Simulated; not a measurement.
# Stack of 1T-TaSSe under 1T-TaSe2, unshifted in a perpendicular field, part 2 of 3

What dipole does a perpendicular field induce in the stack of 1T-TaSSe under 1T-TaSe2, unshifted? A positive field points along +c.

Plane-wave DFT, PBE-D3(BJ), built-in PAW (the session's first sound run).

So far. Step 2 (Relaxation): The lattice constant a goes from 3.438 to 3.413 Å.

## Step 3: Atoms held, field 0, start network

A sawtooth potential applies the field, turning back in the middle of the vacuum. With the dipole correction the typed value is the field outside the slab. The induced dipole is small, so the SCF threshold is tight.

The cell differs from the one that the last finished run ended in (c 51.842 → 27.315 Å).

input.yaml reads:

```yaml
crystal:
  lattice:
    - [3.4132642914, 0.0, 0.0]
    - [-1.7066321457, 2.9559735862, 0.0]
    - [0.0, 0.0, 27.3151718687]
  atoms:
    - { symbol: Se, position: [0.6666666667, 0.3333333333, 0.3294872184] }
    - { symbol: Ta, position: [0.0, 0.0, 0.3917654559] }
    - { symbol: S, position: [0.3333333333, 0.6666666667, 0.446381996] }
    - { symbol: Se, position: [0.6666666667, 0.3333333333, 0.547273441] }
    - { symbol: Ta, position: [0.0, 0.0, 0.6086022431] }
    - { symbol: Se, position: [0.3333333333, 0.6666666667, 0.6705127816] }
kpoints:
  mp_grid: { grid: [18, 18, 1] }
  band_path:
    path: [[0, 0, 0], [0.5, 0, 0], [0.33333333, 0.33333333, 0], [0, 0, 0]]
    npoints: 16
hamiltonian:
  xc: pbe
  dispersion: d3bj
scf:
  occupations: { method: fermi_dirac, width: 0.05 }
  convergence: { dr2_threshold: 1.0e-10 }
efield:
  axis: 3
  dipole_correction: true
  ramp_position: 0.97
  ramp_width: 0.06
  amplitude: 0
output:
  dos: { projected: true, e_range: [-6, 5] }
  bader: true
  write_potential: true
  write_density: true
  volumetric_format: npy
  elf: true
```

Launch:

```
> dft run input.yaml --threads 4 --pin off --max-ram 6144MiB --backend cpu --events-out ev --progress --plain --runs-dir out
```

Numbers of over 12 decimals in the logs are rounded to 6 here.

Output:

```text
[...]
Crystal: 6 atoms, lattice volume = 275.597 Å³
Basis set: ecut = 420 eV, 5395 PW (Γ)
Bands: 48, of which v1, the nominal top of the filled ones, is band 40 counted from 1 (39 counted from 0)
Symmetry: 6 space group operations
[...]
k-points: 37 of 324 (time reversal used)
[...]
SCF iter   1: F=—  HF=-37181.135420 eV  |F-HF|=—  |Δ(HF+E_count)|=         —  Δρ=3.04e-3  dr2=6.33e-1  ethr=1.77e-3  p=-0.016 e·Å  D=-1.05e-2 V/Å  ΔV_dip=0.29 eV  dr2_dipole=2.51e-1  V_vac-E_F(+/−)=4.94/4.65 eV  ⟨swp⟩=7.8  Hψ=6962  notcnv=0  defer=7
efield: sawtooth ramp at fractional position 0.9700 (set: `efield.ramp_position`, or a place that a band, a saddle search or an elastic batch's reference lends), width 0.0600; the density the first Hamiltonian is built on has a dipole p = -0.016 e·Å; the dipole correction subtracts the counter field D = -1.05e-2 V/Å, which shifts the + side's vacuum level by +0.29 eV against the − side's; the planar-averaged density in the ramp window peaks in size at 1.8e-5 e/Å³
[...]
SCF iter   2: F=—  HF=-37181.122096 eV  |F-HF|=—  |Δ(HF+E_count)|=   1.33e-2  Δρ=9.44e-4  dr2=2.21e-2  ethr=7.91e-4  p=-0.005 e·Å  D=-3.35e-3 V/Å  ΔV_dip=0.09 eV  dr2_dipole=8.17e-3  V_vac-E_F(+/−)=4.77/4.68 eV  ⟨swp⟩=1.3  Hψ=2096  notcnv=0  defer=43
[...]
SCF iter   9: F=-37181.120305 eV  HF=-37181.120305 eV  |F-HF|=8.00e-11  |Δ(HF+E_count)|=  3.64e-10  Δρ=1.42e-7  dr2=9.46e-11  ethr=1.00e-12  p=-0.002 e·Å  D=-1.06e-3 V/Å  ΔV_dip=0.03 eV  dr2_dipole=3.08e-12  V_vac-E_F(+/−)=4.71/4.68 eV  ⟨swp⟩=11.1  Hψ=6668  notcnv=0
SCF 1 converged in 9 iterations: F = -37181.120305 eV  dr2 = 9.46e-11
[...]
NSCF: frozen V_eff on 49 k-points
efield: sawtooth ramp at fractional position 0.9700 (kept from the solve that this one continues, or follows in the run), width 0.0600; the density the first Hamiltonian is built on has a dipole p = -0.002 e·Å; the dipole correction subtracts the counter field D = -1.06e-3 V/Å, which shifts the + side's vacuum level by +0.03 eV against the − side's; the planar-averaged density in the ramp window peaks in size at 1.7e-5 e/Å³
[...]
SCF converged after 9 iterations
Free energy (F): -37181.120305 eV
[...]
Internal energy: -37181.089596 eV  (E = F + TS)
E sigma→0 (E₀):  -37181.104950 eV
Entropy (-TS):   -0.030709 eV (-5.118 meV/atom)
Fermi energy:    2.804512 eV
Dipole field:    D = -0.001058 V/Å  (p = -0.001612 e·Å, saw-weighted, corrected)
Work function:   Φ+ = 4.7100 eV   Φ− = 4.6811 eV
Levels:          The Fermi level and band energies are counted from a zero that moves with the ramp; work functions are not
[...]
--- Band table (eV; the first three rows and the last of 37) ---
  k-point 0: bands = [... 36 lower, 2.4791, 2.7483, 2.9512, 2.9512, 2.9904, 2.9904, 3.1569, 3.1569, ... 4 higher]
  k-point 1: bands = [... 36 lower, 2.2010, 2.3008, 2.5828, 2.8201, 3.1049, 3.2626, 3.4042, 3.5327, ... 4 higher]
  k-point 2: bands = [... 36 lower, 1.4528, 1.8090, 2.1557, 2.7574, 3.0371, 3.6039, 3.6735, 3.9417, ... 4 higher]
  k-point 36: bands = [... 36 lower, -0.5395, -0.5177, -0.4297, 4.0978, 4.1254, 4.2118, 4.4554, 4.5153, ... 4 higher]
--- Bader charges: 6 sites ---
  site symbol  charge [e]  shift [e]
     0     Se     -0.7749     0.0026
     1     Ta      1.7023     0.0051
     2      S     -0.9562     0.0026
     3     Se     -0.7505     0.0027
     4     Ta      1.5533     0.0052
     5     Se     -0.7740     0.0025
  estimated error of the sums over rays = 8.4e-4 e
```

Run time: 29 s. Hardware: 4 threads of Arm Neoverse V2, shared host; peak memory 0.95 GiB; 1.9 min of CPU time.

In the SCF lines HF is the Harris–Foulkes energy and dr2 the Hartree energy of the density residual, in eV; the loop may stop once dr2 is under the threshold and the program's other checks hold. Hψ counts applications of the Hamiltonian.

This step gave:

```
energy at zero smearing        : -37181.1050 eV
work function, upper face      : 4.710 eV
work function, lower face      : 4.681 eV
dipole along the normal        : -0.001612 e·Å
step between the vacuum levels : 0.02891 eV
```

Running mean over a fixed 2.7 Å (it still follows the layers) of the planar mean; the ramp of the sawtooth is left out. Electron's electrostatic potential energy less the Fermi level against z:

z (Å), electron's electrostatic potential energy less the Fermi level (eV) and a bar from the least value:
```
        4       4.68 ##############################
        5       4.68 ##############################
        6       4.64 ##############################
        7       3.78 ############################
        8       0.57 #####################
        9      -3.71 #############
       10      -8.84 ##
       11      -9.85 
       12      -6.59 #######
       13      -1.66 #################
       14      -0.74 ###################
       15      -4.21 ############
       16      -8.88 ##
       17      -9.03 ##
       18      -5.80 ########
       19      -0.56 ###################
       20       2.91 ##########################
       21       4.60 ##############################
       22       4.70 ##############################
       23       4.71 ##############################
       24       4.71 ##############################
```

The density of states has structure finer than the step of the table below, so its rows give means over 0.2 eV, whole bins alone (the curve runs from -6 to 1.99 eV). Peaks (eV: height): -5.20: 18.3, -4.76: 9.07, -3.96: 11.1, -3.74: 10.0, -3.66: 8.91, -3.57: 10.9, -2.80: 9.31.

Table of density of states by energy, zero at the Fermi level; means over each step:

```tsv
energy (eV)	density of states (states/eV a cell)
-5.8	3.85
-5.6	3.93
-5.4	1.94
-5.2	8.08
-5.0	2.62
-4.8	6.11
-4.6	2.39
-4.4	3.73
-4.2	5.21
-4.0	6.90
-3.8	6.66
-3.6	8.31
-3.4	5.72
-3.2	4.46
-3.0	5.45
-2.8	6.63
-2.6	5.25
-2.4	5.29
-2.2	4.03
-2.0	3.42
-1.8	3.84
-1.6	2.49
-1.4	2.09
-1.2	1.27
-1.0	1.30
-0.8	1.77
-0.6	2.11
-0.4	2.24
-0.2	2.60
0.0	3.53
0.2	3.06
0.4	2.21
0.6	1.51
0.8	2.87
1.0	3.21
1.2	3.61
1.4	3.70
1.6	3.51
1.8	3.44
```

Projected DOS per atom over height of the atomic layer and energy from the Fermi level. Layers: Se Ta S Se Ta Se from below.

Ten even steps from '0' (0.11 states/eV) to '9' (1.95 states/eV), each cell a mean:
```
060060
160051
150151
030030
040030
050050
030030
020020
000010
100212
411213
412314
613535
613565
222544
689545
357544
323123
422325
536424
012211
134321
```
Columns: height of the atomic layer (Å) from 9 to 18.3 (not evenly spaced); rows upwards: energy from the Fermi level (eV) from -5.96 to 1.96.

Electronic bands along the path, in eV, zero at the Fermi level:

```tsv
point	band 36	band 37	band 38	band 39	band 40	band 41	band 42	band 43
Γ	-0.33	-0.33	-0.06	0.15	0.15	0.19	0.19	0.35
halfway	-2.33	-1.82	-1.63	-1.30	-0.61	-0.38	1.31	1.63
M	-3.04	-2.39	-1.68	-1.28	-1.27	-0.95	2.38	2.56
halfway	-3.34	-3.13	-2.87	-2.62	-0.04	0.33	2.08	2.24
K	-3.44	-3.34	-3.32	-3.23	1.29	1.32	1.41	1.65
halfway	-2.76	-2.70	-2.05	-1.76	0.17	0.32	0.77	1.09
Γ	-0.33	-0.33	-0.06	0.15	0.15	0.19	0.19	0.35
```

Valence density in the ca plane at fractional y = 0.667, with atoms of S and Se within 0.2 Å of it. It is the smooth field of the valence electrons, not physical close to the nuclei.

Ten steps, logarithmic in the rise over the least value, from '0' (0 e/Å³) to '9' (34 e/Å³), each cell a mean:
```
00000000000000112111111100000011211111111000
00000000000001122111211000000011221121110000
00000000000000111111111111000011111111111110
00000000000000011111111222100000111111122221
00000000000000000000112333210000000001135652
00000000000000000000112212210000000001148983
00000000000000000000112222210000000001137873
00000000000000000000112232210000000001123432
00000000000000111111111111100001111111111111
```
Columns run along c (16.0 Å, from fractional 0.13 to 0.71 of the cell), rows up along a (3.4 Å). Atoms in or near the plane, at fractional coordinates: S at (0.45, 0.33), Se at (0.67, 0.33).

Electrostatic potential energy in the ca plane at fractional y = 0.667, with atoms of S and Se within 0.2 Å of it. With pseudopotentials it is smooth inside the atoms' cores, unlike the true potential.

Ten even steps from '0' (-23 eV) to '9' (7 eV), each cell a mean:
```
99999999999998766764347889999986666534678899
99999999999998755664246899999976566433678999
99999999999998877765457888999987777655678889
99999999999999888887777535799998888777763247
99999999999999999988873000389999999888722423
99999999999999999999871000179999999988615652
99999999999999999998872000279999999988614542
99999999999999999888775101689999998877741225
99999999999999888876667777899988787666776678
```
Columns run along c (16.0 Å, from fractional 0.13 to 0.71 of the cell; values clipped at the 3rd and 97th percentile), rows up along a (3.4 Å). Atoms in or near the plane, at fractional coordinates: S at (0.45, 0.33), Se at (0.67, 0.33).

ELF in the ca plane at fractional y = 0.667, with atoms of S and Se within 0.2 Å of it. It is the smooth field of the valence electrons, not physical close to the nuclei.

Ten even steps from '0' (0.00) to '9' (0.90), each cell a mean:
```
00000000001367888732212332101578874221134432
00000000001468888732211221001588874222122210
00000000001256777631113565310467774211246665
00000000000123455431137999841134553212578888
00000000000000111222368768982001122224776689
00000000000000000012477304994000001235773159
00000000000000001112368526993000011234774369
00000000000011233322258989971012332223688889
00000000000135666531125788620256764211367877
```
Columns run along c (16.0 Å, from fractional 0.13 to 0.71 of the cell), rows up along a (3.4 Å). Atoms in or near the plane, at fractional coordinates: S at (0.45, 0.33), Se at (0.67, 0.33).

The work function of the upper face is 4.71 eV.

## Step 4: Single point, field 0.1 V/Å

Changes to input.yaml since step 3:

```diff
@@ -26,8 +26,6 @@
   dipole_correction: true
-  ramp_position: 0.97
-  ramp_width: 0.06
-  amplitude: 0
+  ramp_position: 0.9597
+  ramp_width: 0.0805
+  amplitude: 0.1
 output:
-  dos: { projected: true, e_range: [-6, 5] }
-  bader: true
   write_potential: true
@@ -35,2 +33 @@
   volumetric_format: npy
-  elf: true
```

Output:

```text
[...]
Crystal: 6 atoms, lattice volume = 275.597 Å³
Basis set: ecut = 420 eV, 5395 PW (Γ)
Bands: 48, of which v1, the nominal top of the filled ones, is band 40 counted from 1 (39 counted from 0)
Symmetry: 6 space group operations
[...]
k-points: 37 of 324 (time reversal used)
[...]
k-point 0: bands = [... 36 lower, 2.4750, 2.7510, 2.9534, 2.9534, 2.9910, 2.9910, 3.1582, 3.1582, ... 4 higher]
  k-point 1: bands = [... 36 lower, 2.1976, 2.3039, 2.5857, 2.8221, 3.1043, 3.2608, 3.4047, 3.5350, ... 4 higher]
  k-point 2: bands = [... 36 lower, 1.4562, 1.8057, 2.1584, 2.7589, 3.0372, 3.6039, 3.6715, 3.9442, ... 4 higher]
  k-point 36: bands = [... 36 lower, -0.5407, -0.5063, -0.4288, 4.0963, 4.1267, 4.2110, 4.4553, 4.5164, ... 4 higher]
[key lines of the parts left out:]
SCF converged after 12 iterations
Free energy (F): -37181.123357 eV
Fermi energy:    2.805186 eV
Dipole field:    D = 0.041140 V/Å  (p = 0.062659 e·Å, saw-weighted, corrected)
```

The job ended after 20 s (4 threads; peak memory 0.91 GiB; 79 s of CPU time).

The dipole is 0.0627 e·Å, 0.0643 e·Å from its value without field.

## Step 5: Single point, field -0.1 V/Å

Changes to input.yaml since step 4:

```diff
@@ -28,3 +28,3 @@
   ramp_width: 0.0805
-  amplitude: 0.1
+  amplitude: -0.1
 output:
```

Output:

```text
[...]
Crystal: 6 atoms, lattice volume = 275.597 Å³
Basis set: ecut = 420 eV, 5395 PW (Γ)
Bands: 48, of which v1, the nominal top of the filled ones, is band 40 counted from 1 (39 counted from 0)
Symmetry: 6 space group operations
[...]
k-points: 37 of 324 (time reversal used)
[...]
k-point 0: bands = [... 36 lower, 2.4823, 2.7448, 2.9478, 2.9478, 2.9894, 2.9894, 3.1548, 3.1548, ... 4 higher]
  k-point 1: bands = [... 36 lower, 2.2036, 2.2969, 2.5792, 2.8171, 3.1047, 3.2636, 3.4028, 3.5296, ... 4 higher]
  k-point 2: bands = [... 36 lower, 1.4486, 1.8115, 2.1521, 2.7550, 3.0362, 3.6029, 3.6748, 3.9385, ... 4 higher]
  k-point 36: bands = [... 36 lower, -0.5387, -0.5299, -0.4313, 4.0985, 4.1232, 4.2117, 4.4548, 4.5133, ... 4 higher]
[key lines of the parts left out:]
SCF converged after 12 iterations
Free energy (F): -37181.123680 eV
Fermi energy:    2.803006 eV
Dipole field:    D = -0.043263 V/Å  (p = -0.065892 e·Å, saw-weighted, corrected)
```

The job ended after 20 s (4 threads; peak memory 0.89 GiB; 80 s of CPU time).

The dipole is -0.0659 e·Å, -0.0643 e·Å from its value without field.

## Step 6: Atoms held, field 0.5 V/Å

Changes to input.yaml since step 5:

```diff
@@ -26,5 +26,5 @@
   dipole_correction: true
-  ramp_position: 0.9597
-  ramp_width: 0.0805
-  amplitude: -0.1
+  ramp_position: 0.8999
+  ramp_width: 0.2001
+  amplitude: 0.5
 output:
```

Output:

```text
[...]
Crystal: 6 atoms, lattice volume = 275.597 Å³
Basis set: ecut = 420 eV, 5395 PW (Γ)
Bands: 48, of which v1, the nominal top of the filled ones, is band 40 counted from 1 (39 counted from 0)
Symmetry: 6 space group operations
[...]
k-points: 37 of 324 (time reversal used)
[...]
k-point 0: bands = [... 36 lower, 2.4503, 2.7522, 2.9511, 2.9511, 2.9880, 2.9880, 3.1550, 3.1550, ... 4 higher]
  k-point 1: bands = [... 36 lower, 2.1757, 2.3082, 2.5886, 2.8208, 3.0939, 3.2456, 3.3975, 3.5358, ... 4 higher]
  k-point 2: bands = [... 36 lower, 1.4615, 1.7842, 2.1611, 2.7561, 3.0298, 3.5931, 3.6552, 3.9455, ... 4 higher]
  k-point 36: bands = [... 36 lower, -0.5511, -0.4685, -0.4320, 4.0810, 4.1224, 4.1998, 4.4476, 4.5126, ... 4 higher]
[key lines of the parts left out:]
SCF converged after 11 iterations
Free energy (F): -37181.199861 eV
Fermi energy:    2.799264 eV
Dipole field:    D = 0.210079 V/Å  (p = 0.319959 e·Å, saw-weighted, corrected)
```

Run time: 21 s. Hardware: 4 threads; peak memory 0.89 GiB; 82 s of CPU time.

The dipole is 0.320 e·Å, 0.322 e·Å from its value without field.

## Step 7: Single point, field -0.3 V/Å

Changes to input.yaml since step 6:

```diff
@@ -26,6 +26,8 @@
   dipole_correction: true
-  ramp_position: 0.8999
-  ramp_width: 0.2001
-  amplitude: 0.5
+  ramp_position: 0.9571
+  ramp_width: 0.0858
+  amplitude: -0.3
 output:
+  dos: { projected: true, e_range: [-6, 5] }
+  bader: true
   write_potential: true
@@ -33 +35,2 @@
   volumetric_format: npy
+  elf: true
```

Output:

```text
[...]
Crystal: 6 atoms, lattice volume = 275.597 Å³
Basis set: ecut = 420 eV, 5395 PW (Γ)
Bands: 48, of which v1, the nominal top of the filled ones, is band 40 counted from 1 (39 counted from 0)
Symmetry: 6 space group operations
[...]
k-points: 37 of 324 (time reversal used)
[...]
k-point 36: bands = [... 36 lower, -0.5562, -0.5375, -0.4363, 4.0972, 4.1161, 4.2094, 4.4517, 4.5071, ... 4 higher]
--- Bader charges: 6 sites ---
  site symbol  charge [e]  shift [e]
     0     Se     -0.7601     0.0026
     1     Ta      1.7041     0.0051
     2      S     -0.9560     0.0026
     3     Se     -0.7504     0.0027
     4     Ta      1.5512     0.0052
     5     Se     -0.7888     0.0025
  estimated error of the sums over rays = 8.0e-4 e
[key lines of the parts left out:]
SCF converged after 12 iterations
Free energy (F): -37181.149719 eV
Fermi energy:    2.797612 eV
Dipole field:    D = -0.127719 V/Å  (p = -0.194522 e·Å, saw-weighted, corrected)
```

Elapsed: 33 s, on 4 threads; peak memory 0.93 GiB.

The dipole is -0.195 e·Å, -0.193 e·Å from its value without field.

## Step 8: Response, atoms held

This step: plane-wave DFT, PBE-D3(BJ), built-in PAW; response to a field along the normal, atoms held.

The dipoles give the slope, and the difference of two potentials shows where the field is screened.

This step gave:

* equivalent conductor thickness p/(ε₀AE): 11.53 Å
* distance between the outer atoms: 9.315 Å

The dipole of the cell by applied field:

```tsv
applied field (V/Å)	dipole of the cell (e·Å)
-0.300	-0.195
-0.100	-0.0659
0.000	-0.00161
0.100	0.0627
0.500	0.320
```

Local field over the applied field, running mean. From the potentials at -0.1 and 0.1 V/Å; running mean over 2.5 Å. Local field over applied field against z:

```tsv
z (Å)	local field over applied field
5	0.995
6	0.963
7	0.793
8	0.457
9	0.141
10	0.0344
11	0.0194
12	0.00520
13	-0.00406
14	-0.00547
15	4.5e-4
16	0.0170
17	0.0241
18	0.0832
19	0.341
20	0.690
21	0.930
22	0.990
23	0.999
```

Electrons, planar mean, per unit field. The induced electron density by z:

```tsv
z (Å)	induced electron density (e/Å³ per V/Å)
4.5	6.8e-6
5.0	2.1e-5
5.5	6.1e-5
6.0	1.7e-4
6.5	4.7e-4
7.0	0.00119
7.5	0.00258
8.0	0.00357
8.5	0.00175
9.0	7.7e-4
9.5	6.6e-4
10.0	-6.2e-4
10.5	-5.0e-5
11.0	2.4e-4
11.5	2.1e-4
12.0	1.2e-4
12.5	-2.6e-5
13.0	-1.4e-5
13.5	-1.9e-5
14.0	7.5e-6
14.5	7.7e-5
15.0	-2.6e-5
15.5	-2.2e-4
16.0	-9.6e-5
16.5	-5.6e-4
17.0	7.3e-4
17.5	5.2e-5
18.0	-7.8e-4
18.5	-7.9e-4
19.0	-0.00262
19.5	-0.00348
20.0	-0.00202
20.5	-8.7e-4
21.0	-3.4e-4
21.5	-1.3e-4
22.0	-4.5e-5
22.5	-1.5e-5
23.0	-5.3e-6
```

By hand: between -0.1 and 0.1 V/Å the dipole changes by 0.1286 e·Å, a slope of 0.6428 e·Å²/V. A perfect conductor of thickness t has p = ε₀AEt, so t = 180.95 × 0.6428 / 10.090 = 11.53 Å (e/ε₀ = 180.95 V·Å, A in Å²).

The induced dipole is that of a conductor 11.53 Å thick.

(Continued in part 3 of 3.)

[Logs are printed without paths, hosts, clocks, repeated set-up lines and the standing remarks that a program may print on its own settings, such as how far it seeks lower states.]

[Hosts, paths, dates, database ids (printed as entryN), source tags and the programs' standing remarks are cut or masked in the printed files.]

[Maps of the electrostatic potential energy from the program leave out the sawtooth potential of an applied field or a dipole correction, so their vacuum need not be flat; planar profiles and work functions include it.]

[The density of states shown here was stored with 400 of the rows of the run's finer table, so its peaks can read low, often by over a quarter, or be missed, and its means over a window can be off by a tenth or more.]
